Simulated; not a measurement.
**The F-CC-F chair bilayer (AA) between two gates**

How do the bands of the F-CC-F chair bilayer (AA) follow a displacement field between two gates?

Method: plane-wave DFT, PBE-D3(BJ), built-in PAW, in the first sound run; inputs show where later runs differ.

Report form: the programs' logs are mostly left out.

## Step 1: The structure

The cell holds 8 atoms: 4 F and 4 C. Cell: a = 2.508 Å, b = 2.508 Å, c = 49.033 Å, α = 90.0°, β = 90.0°, γ = 120.0°. Regions: layer 1: F-CC-F chair, 4 atoms (2 F and 2 C); layer 2: F-CC-F chair, 4 atoms (2 F and 2 C). Vacuum lies along c.

Coordinates:

```cif
data_structure
_symmetry_space_group_name_H-M 'P 1'
_symmetry_Int_Tables_number 1
_cell_length_a 2.5080
_cell_length_b 2.5080
_cell_length_c 49.0333
_cell_angle_alpha 90.000
_cell_angle_beta 90.000
_cell_angle_gamma 120.000
_cell_volume 267.10
loop_
_atom_site_label
_atom_site_type_symbol
_atom_site_fract_x
_atom_site_fract_y
_atom_site_fract_z
_atom_site_occupancy
F1 F 0.66667 0.33333 0.40789 1
C2 C 0.66667 0.33333 0.43501 1
C3 C 0.33333 0.66667 0.44534 1
F4 F 0.33333 0.66667 0.47247 1
F5 F 0.66667 0.33333 0.52753 1
C6 C 0.66667 0.33333 0.55466 1
C7 C 0.33333 0.66667 0.56499 1
F8 F 0.33333 0.66667 0.59211 1
```

## Step 2: Relaxation

The starting cell is a guess, so the in-plane lattice and the atoms are relaxed first, with the slab cut off from its images along the normal.

Input file input.yaml:

```yaml
crystal:
  lattice:
    - [2.508, 0.0, 0.0]
    - [-1.254, 2.1719917127, 0.0]
    - [0.0, 0.0, 49.0333333347]
  atoms:
    - { symbol: F, position: [0.6666666667, 0.3333333333, 0.407885792] }
    - { symbol: C, position: [0.6666666667, 0.3333333333, 0.4350101972] }
    - { symbol: C, position: [0.3333333333, 0.6666666667, 0.4453433039] }
    - { symbol: F, position: [0.3333333333, 0.6666666667, 0.4724677091] }
    - { symbol: F, position: [0.6666666667, 0.3333333333, 0.5275322909] }
    - { symbol: C, position: [0.6666666667, 0.3333333333, 0.5546566961] }
    - { symbol: C, position: [0.3333333333, 0.6666666667, 0.5649898028] }
    - { symbol: F, position: [0.3333333333, 0.6666666667, 0.592114208] }
  periodic: [true, true, false]
kpoints:
  mp_grid: { grid: [18, 18, 1] }
hamiltonian:
  xc: pbe
  dispersion: d3bj
scf:
  occupations: { method: fermi_dirac, width: 0.05 }
  convergence: { dr2_threshold: 1.0e-09 }
relax:
  f_tol: 0.004
  max_steps: 90
  cell: {}
output:
  write_potential: true
  write_density: true
  volumetric_format: npy
```

Run with:

```bash
> dft run input.yaml --threads 4 --pin off --max-ram 8192MiB --backend cpu --events-out ev --progress --plain --runs-dir out
```

It took 44 s on 4 threads of Intel Xeon Platinum 8488C (Sapphire Rapids), shared host; peak memory 0.84 GiB; 2.8 min of CPU time.

Step by step:

| step | energy less that of the first step (eV) | largest force component (eV/Å) | volume (Å³) |
| --- | --- | --- | --- |
| 1 | 0.0000 | 1.7545 | 267.10 |
| 2 | -0.2899 | 0.8312 | 279.01 |
| 3 | -0.3344 | 0.1545 | 283.75 |
| 4 | -0.3335 | 0.0256 | 284.92 |
| 5 | -0.3342 | 0.0101 | 284.61 |
| 6 | -0.3343 | 0.0033 | 284.55 |
| 7* | -0.3871 | 0.0092 | 284.55 |
| 8 | -0.3861 | 0.0004 | 286.29 |
| 9 | -0.3857 | 0.0001 | 286.52 |
| 10* | -0.3896 | 0.0006 | 286.52 |
| 11 | -0.3895 | 0.0000 | 286.58 |
| 12* | -0.3896 | 0.0001 | 286.58 |

Relaxation steps marked * repeat the geometry before them on a plane-wave basis chosen anew for their cell, so energy and pressure can jump there.

Forces are held to the 12 operations that the run works with; a distortion that breaks them can't arise in this run.

| cell as run | before | after | change |
| --- | --- | --- | --- |
| a (Å) | 2.508 | 2.598 | +3.6 % |
| b (Å) | 2.508 | 2.598 | +3.6 % |

The atoms that moved most (Å, along periodic axes as changes of fractional coordinates times the final cell, across vacuum about the mean position):

| atom | dx | dy | dz | length |
| --- | --- | --- | --- | --- |
| F8 | 0.000 | 0.000 | 0.070 | 0.070 |
| F1 | 0.000 | 0.000 | -0.070 | 0.070 |
| C6 | 0.000 | 0.000 | 0.043 | 0.043 |
| C3 | 0.000 | 0.000 | -0.043 | 0.043 |
| C2 | 0.000 | 0.000 | -0.029 | 0.029 |
| C7 | 0.000 | 0.000 | 0.029 | 0.029 |

Numbers from this step:

| Item | Value |
| --- | --- |
| gap on the k-mesh | 3.090 eV |

The lattice constant a goes from 2.508 to 2.598 Å.

## Step 3: Gated layer, displacement field 0, start network

The slab is cut off from its images along the normal. Two sheets of opposite charge stand for the gates, so the stack stays neutral in a displacement field; barriers ahead of the sheets keep electrons from leaking to them. The uncharged case sets the zero.

The cell differs from the one that the last finished run ended in (c 49.033 → 48.174 Å).

Input file input.yaml:

```yaml
crystal:
  lattice:
    - [2.5978510607, 0.0, 0.0]
    - [-1.2989255304, 2.2498050139, 0.0]
    - [0.0, 0.0, 48.1736008508]
  atoms:
    - { symbol: F, position: [0.6666666667, 0.3333333333, 0.4047860167] }
    - { symbol: C, position: [0.6666666667, 0.3333333333, 0.4332547376] }
    - { symbol: C, position: [0.3333333333, 0.6666666667, 0.4434710898] }
    - { symbol: F, position: [0.3333333333, 0.6666666667, 0.4719334672] }
    - { symbol: F, position: [0.6666666667, 0.3333333333, 0.5280665328] }
    - { symbol: C, position: [0.6666666667, 0.3333333333, 0.5565289102] }
    - { symbol: C, position: [0.3333333333, 0.6666666667, 0.5667452624] }
    - { symbol: F, position: [0.3333333333, 0.6666666667, 0.5952139833] }
  periodic: [true, true, false]
  symmetry: { detect: true }
kpoints:
  mp_grid: { grid: [36, 36, 1] }
  band_path:
    path: [[0, 0, 0], [0.5, 0, 0], [0.33333333, 0.33333333, 0], [0, 0, 0]]
    npoints: 16
hamiltonian:
  xc: pbe
  dispersion: d3bj
scf:
  occupations: { method: fermi_dirac, width: 0.02585 }
  convergence: { dr2_threshold: 1.0e-10 }
output:
  forces: true
  eigenvalues: true
  dos: { projected: true, e_range: [-3, 3], de: 0.01 }
  write_potential: true
  write_density: true
  volumetric_format: npy
  elf: true
external_charges:
  - { charge: 0, barrier: 10, axis: 3, height: 32.174, sigma: 0.25 }
  - { charge: 0, barrier: 10, axis: 3, height: 16.0, sigma: 0.25 }
```

Wall time 30 s (4 threads); peak memory 1.2 GiB; 2 min of CPU time.

This step gave:

```yaml
gap_on_the_k_mesh: 3.091 eV
gap_along_the_path: 3.091 eV
smallest_direct_gap_along_the_path: 3.091 eV
gap_the_smaller_of_path_and_mesh: 3.091 eV
potential_beyond_the_upper_barrier_and_gate_less_the_barrier_from_the_fermi_level: 6.124 eV
```

Running mean over a fixed 2.5 Å (it still follows the layers) of the planar mean; beyond a gate it holds the 10 eV model barrier. Electron's electrostatic potential energy less the Fermi level against z:

| z (Å) | electron's electrostatic potential energy less the Fermi level (eV) |
| --- | --- |
| 4 | 16.1 |
| 5 | 16.1 |
| 6 | 16.1 |
| 7 | 16.1 |
| 8 | 16.1 |
| 9 | 16.1 |
| 10 | 16.1 |
| 11 | 16.1 |
| 12 | 16.1 |
| 13 | 16.1 |
| 14 | 16.1 |
| 15 | 15.0 |
| 16 | 11.1 |
| 17 | 7.24 |
| 18 | 5.00 |
| 19 | 0.808 |
| 20 | -7.36 |
| 21 | -10.4 |
| 22 | -9.45 |
| 23 | -0.364 |
| 24 | 2.58 |
| 25 | 0.515 |
| 26 | -7.99 |
| 27 | -10.3 |
| 28 | -8.95 |
| 29 | 0.0393 |
| 30 | 4.26 |
| 31 | 6.71 |
| 32 | 10.4 |
| 33 | 14.4 |
| 34 | 16.1 |
| 35 | 16.1 |
| 36 | 16.1 |
| 37 | 16.1 |
| 38 | 16.1 |
| 39 | 16.1 |
| 40 | 16.1 |
| 41 | 16.1 |
| 42 | 16.1 |
| 43 | 16.1 |
| 44 | 16.1 |

The density of states by energy, zero at the Fermi level of the run, which the smearing sets inside the gap; read off at these points:

| energy (eV) | density of states (states/eV a cell) |
| --- | --- |
| -3.0 | 4.55 |
| -2.8 | 2.29 |
| -2.6 | 1.75 |
| -2.4 | 1.41 |
| -2.2 | 1.20 |
| -2.0 | 1.01 |
| -1.8 | 0.896 |
| -1.6 | 0.668 |
| -1.4 | 0 |
| -1.2 | 0 |
| -1.0 | 0 |
| -0.8 | 0 |
| -0.6 | 0 |
| -0.4 | 0 |
| -0.2 | 0 |
| 0.0 | 0 |
| 0.2 | 0 |
| 0.4 | 0 |
| 0.6 | 0 |
| 0.8 | 0 |
| 1.0 | 0 |
| 1.2 | 0 |
| 1.4 | 0 |
| 1.6 | 0.116 |
| 1.8 | 0.173 |
| 2.0 | 0.306 |
| 2.2 | 0.359 |
| 2.4 | 0.417 |
| 2.6 | 0.484 |
| 2.8 | 0.563 |
| 3.0 | 0.660 |

Projected DOS per atom over height of the atomic layer and energy from the Fermi level. Layers: F C C F F C C F from below.

Ten even steps from '_' (0.000 states/eV) to '@' (0.453 states/eV), each cell a mean:
```
..::::....::::..
__....____....__
__....____....__
__....____....__
________________
________________
________________
________________
________________
________________
________________
________________
________________
________________
________________
________________
________________
::::::::::::::::
::::::::::::::::
----------------
++----++++----++
@@++++@@@@++++@@
```
Columns: height of the atomic layer (Å) from 19.5 to 28.7 (not evenly spaced); rows upwards: energy from the Fermi level (eV) from -2.98 to 2.97.

The electronic bands at the labelled points (eV, zero at the Fermi level of the run, which the smearing sets inside the gap):

| point | band 19 | band 20 | band 21 | band 22 | band 23 | band 24 | band 25 | band 26 |
| --- | --- | --- | --- | --- | --- | --- | --- | --- |
| Γ | -1.57 | -1.57 | -1.57 | -1.57 | 1.52 | 1.79 | 5.83 | 5.83 |
| halfway | -4.06 | -4.02 | -2.48 | -2.46 | 3.20 | 3.35 | 6.20 | 6.37 |
| M | -5.16 | -5.13 | -3.01 | -2.99 | 3.87 | 3.90 | 7.19 | 7.20 |
| halfway | -5.31 | -5.25 | -3.78 | -3.75 | 5.80 | 5.84 | 7.51 | 7.68 |
| K | -5.20 | -5.20 | -4.61 | -4.54 | 7.35 | 7.35 | 7.41 | 7.41 |
| halfway | -4.08 | -4.06 | -3.11 | -3.08 | 4.02 | 4.19 | 7.24 | 7.31 |
| Γ | -1.57 | -1.57 | -1.57 | -1.57 | 1.52 | 1.79 | 5.83 | 5.83 |

Valence density in the ca plane at fractional y = 0.333, with atoms of F and C within 0.2 Å of it. It is the smooth field of the valence electrons, not physical close to the nuclei.

Ten steps, logarithmic in the rise over the least value, from '0' (0 e/Å³) to '9' (12 e/Å³), each cell a mean:
```
00000000000000000024654455321210002466445532
00000000000000000037986555311100003698655531
00000000000000000138986555310000003799655541
00000000000000000036875555311110002687555532
00000000000000000014543454322221001355344432
00000000000000000001222244323431000122123432
00000000000000000001111234333431000011123433
00000000000000000002222344323321000122224432
```
Columns run along c (16.0 Å, from fractional 0.25 to 0.59 of the cell), rows up along a (2.6 Å). Atoms in or near the plane, at fractional coordinates: F at (0.40, 0.67), C at (0.43, 0.67), F at (0.53, 0.67), C at (0.56, 0.67).

Electrostatic potential energy in the ca plane at fractional y = 0.333, with atoms of F and C within 0.2 Å of it. With pseudopotentials it is smooth inside the atoms' cores, unlike the true potential.

Ten even steps from '0' (-56 eV) to '9' (10 eV), each cell a mean:
```
99999999999888888886456435677888888745653467
99999999999888888873113102677888887411410157
99999999999888888872002001577888887200200057
99999999999888888884124203677888888422420267
99999999999888888887666545677888888766754567
99999999999888888888877766677778888887776667
99999999999888888888887766677778888888776667
99999999999888888888877766677788888887776667
```
Columns run along c (16.0 Å, from fractional 0.25 to 0.59 of the cell; values clipped at the 3rd and 97th percentile), rows up along a (2.6 Å). Atoms in or near the plane, at fractional coordinates: F at (0.40, 0.67), C at (0.43, 0.67), F at (0.53, 0.67), C at (0.56, 0.67).

ELF in the ca plane at fractional y = 0.333, with atoms of F and C within 0.2 Å of it. It is the smooth field of the valence electrons, not physical close to the nuclei.

Values, 5 rows by 16 columns, each cell a mean:
```
0.00 0.00 0.00 0.00 0.00 0.01 0.34 0.77 0.52 0.53 0.13 0.07 0.39 0.74 0.54 0.44
0.00 0.00 0.00 0.00 0.00 0.01 0.40 0.66 0.43 0.33 0.02 0.01 0.46 0.65 0.36 0.31
0.00 0.00 0.00 0.00 0.00 0.00 0.33 0.76 0.52 0.54 0.17 0.09 0.38 0.73 0.55 0.45
0.00 0.00 0.00 0.00 0.00 0.00 0.07 0.24 0.31 0.50 0.52 0.31 0.08 0.22 0.39 0.44
0.00 0.00 0.00 0.00 0.00 0.00 0.07 0.26 0.32 0.51 0.52 0.31 0.09 0.24 0.40 0.44
```
Columns run along c (16.0 Å, from fractional 0.25 to 0.59 of the cell), rows up along a (2.6 Å). Atoms in or near the plane, at fractional coordinates: F at (0.40, 0.67), C at (0.43, 0.67), F at (0.53, 0.67), C at (0.56, 0.67).

The gap, the smaller of path and mesh, is 3.091 eV.

## Step 4: Gated layer, displacement field 0.905 V/nm

input.yaml, as its differences from that of step 3:

```diff
@@ -30,3 +30,2 @@
   eigenvalues: true
-  dos: { projected: true, e_range: [-3, 3], de: 0.01 }
   write_potential: true
@@ -34,5 +33,6 @@
   volumetric_format: npy
-  elf: true
 external_charges:
   - { charge: 0, barrier: 10, axis: 3, height: 32.174, sigma: 0.25 }
+  - { charge: -0.002922, axis: 3, height: 33.674, sigma: 0.5 }
   - { charge: 0, barrier: 10, axis: 3, height: 16.0, sigma: 0.25 }
+  - { charge: 0.002922, axis: 3, height: 14.5, sigma: 0.5 }
```

The job ended after 31 s (4 threads; peak memory 1.1 GiB).

This step gave:

```yaml
gap_on_the_k_mesh: 2.939 eV
gap_along_the_path: 2.939 eV
smallest_direct_gap_along_the_path: 2.939 eV
gap_the_smaller_of_path_and_mesh: 2.939 eV
potential_beyond_the_upper_barrier_and_gate_less_the_barrier_from_the_fermi_level: 6.653 eV
```

Electronic bands along the path, in eV, zero at the Fermi level of the run, which the smearing sets inside the gap:

| point | band 19 | band 20 | band 21 | band 22 | band 23 | band 24 | band 25 | band 26 |
| --- | --- | --- | --- | --- | --- | --- | --- | --- |
| Γ | -1.71 | -1.71 | -1.48 | -1.48 | 1.45 | 1.81 | 5.69 | 5.69 |
| halfway | -4.18 | -3.95 | -2.61 | -2.39 | 3.11 | 3.38 | 6.11 | 6.40 |
| M | -5.29 | -5.06 | -3.14 | -2.91 | 3.74 | 3.97 | 7.07 | 7.21 |
| halfway | -5.39 | -5.19 | -3.90 | -3.67 | 5.68 | 5.91 | 7.43 | 7.71 |
| K | -5.17 | -5.12 | -4.72 | -4.48 | 7.23 | 7.25 | 7.46 | 7.49 |
| halfway | -4.21 | -3.98 | -3.23 | -3.00 | 3.94 | 4.22 | 7.13 | 7.37 |
| Γ | -1.71 | -1.71 | -1.48 | -1.48 | 1.45 | 1.81 | 5.69 | 5.69 |

The gap, the smaller of path and mesh, is 2.939 eV.

## Step 5: Gated layer, displacement field 1.81 V/nm

input.yaml, as its differences from that of step 4:

```diff
@@ -35,4 +35,4 @@
   - { charge: 0, barrier: 10, axis: 3, height: 32.174, sigma: 0.25 }
-  - { charge: -0.002922, axis: 3, height: 33.674, sigma: 0.5 }
+  - { charge: -0.005845, axis: 3, height: 33.674, sigma: 0.5 }
   - { charge: 0, barrier: 10, axis: 3, height: 16.0, sigma: 0.25 }
-  - { charge: 0.002922, axis: 3, height: 14.5, sigma: 0.5 }
+  - { charge: 0.005845, axis: 3, height: 14.5, sigma: 0.5 }
```

The job ended after 32 s (4 threads; peak memory 1.1 GiB; 2.1 min of CPU time).

The gap, the smaller of path and mesh, is 2.736 eV.

## Step 6: Gated layer, displacement field 2.71 V/nm

input.yaml, as its differences from that of step 5:

```diff
@@ -35,4 +35,4 @@
   - { charge: 0, barrier: 10, axis: 3, height: 32.174, sigma: 0.25 }
-  - { charge: -0.005845, axis: 3, height: 33.674, sigma: 0.5 }
+  - { charge: -0.008767, axis: 3, height: 33.674, sigma: 0.5 }
   - { charge: 0, barrier: 10, axis: 3, height: 16.0, sigma: 0.25 }
-  - { charge: 0.005845, axis: 3, height: 14.5, sigma: 0.5 }
+  - { charge: 0.008767, axis: 3, height: 14.5, sigma: 0.5 }
```

Run time: 33 s. Hardware: 4 threads; peak memory 1.1 GiB.

The gap, the smaller of path and mesh, is 2.519 eV.

## Step 7: Gated layer, displacement field 3.62 V/nm

input.yaml, as its differences from that of step 6:

```diff
@@ -30,2 +30,3 @@
   eigenvalues: true
+  dos: { projected: true, e_range: [-3, 3], de: 0.01 }
   write_potential: true
@@ -33,6 +34,7 @@
   volumetric_format: npy
+  elf: true
 external_charges:
   - { charge: 0, barrier: 10, axis: 3, height: 32.174, sigma: 0.25 }
-  - { charge: -0.008767, axis: 3, height: 33.674, sigma: 0.5 }
+  - { charge: -0.011689, axis: 3, height: 33.674, sigma: 0.5 }
   - { charge: 0, barrier: 10, axis: 3, height: 16.0, sigma: 0.25 }
-  - { charge: 0.008767, axis: 3, height: 14.5, sigma: 0.5 }
+  - { charge: 0.011689, axis: 3, height: 14.5, sigma: 0.5 }
```

It took 33 s on 4 threads; peak memory 1.1 GiB.

The gap, the smaller of path and mesh, is 2.297 eV.

## Step 8: Gated layer, displacement field -1.81 V/nm

input.yaml, as its differences from that of step 7:

```diff
@@ -37,4 +37,4 @@
   - { charge: 0, barrier: 10, axis: 3, height: 32.174, sigma: 0.25 }
-  - { charge: -0.011689, axis: 3, height: 33.674, sigma: 0.5 }
+  - { charge: 0.005845, axis: 3, height: 33.674, sigma: 0.5 }
   - { charge: 0, barrier: 10, axis: 3, height: 16.0, sigma: 0.25 }
-  - { charge: 0.011689, axis: 3, height: 14.5, sigma: 0.5 }
+  - { charge: -0.005845, axis: 3, height: 14.5, sigma: 0.5 }
```

Elapsed: 31 s, on 4 threads; peak memory 1.1 GiB.

The gap, the smaller of path and mesh, is 2.736 eV.

## Step 9: The series together

This step: plane-wave DFT, PBE-D3(BJ), built-in PAW; response to a displacement field between two gates.

The potential behind each gate is read from every run and counted from the uncharged case.

Numbers from this step:

- electrostatic distance between the gates: 12.28 Å
- geometric distance between the gates: 19.17 Å

Electron's potential behind the upper gate less behind the lower, less the value without field. The step of the electron's potential energy between the gates by displacement field D/eps0:

| displacement field D/eps0 (V/nm) | step of the electron's potential energy between the gates (eV) |
| --- | --- |
| -1.81 | -2.22 |
| 0.00 | 0 |
| 0.90 | 1.11 |
| 1.81 | 2.22 |
| 2.71 | 3.33 |
| 3.62 | 4.45 |

The smaller of the gaps on the path and on the k-mesh, counted as 0 under 0.03 eV. The gap by displacement field D/eps0:

| displacement field D/eps0 (V/nm) | gap (eV) |
| --- | --- |
| -1.81 | 2.74 |
| 0.00 | 3.09 |
| 0.90 | 2.94 |
| 1.81 | 2.74 |
| 2.71 | 2.52 |
| 3.62 | 2.30 |

By hand: 3.62 V/nm over the 19.17 Å between the sheets would give 6.94 V in vacuum; the run has 4.45 V, as over 12.28 Å.

(Part 1 of 2 ends here.)

[Logs are printed without paths, hosts, clocks, repeated set-up lines and the standing remarks that a program may print on its own settings, such as how far it seeks lower states.]

[Hosts, paths, dates, database ids (printed as entryN), source tags and the programs' standing remarks are cut or masked in the printed files.]

[Maps of the electrostatic potential energy from the program leave out the sawtooth potential of an applied field or a dipole correction, so their vacuum need not be flat; planar profiles and work functions include it.]
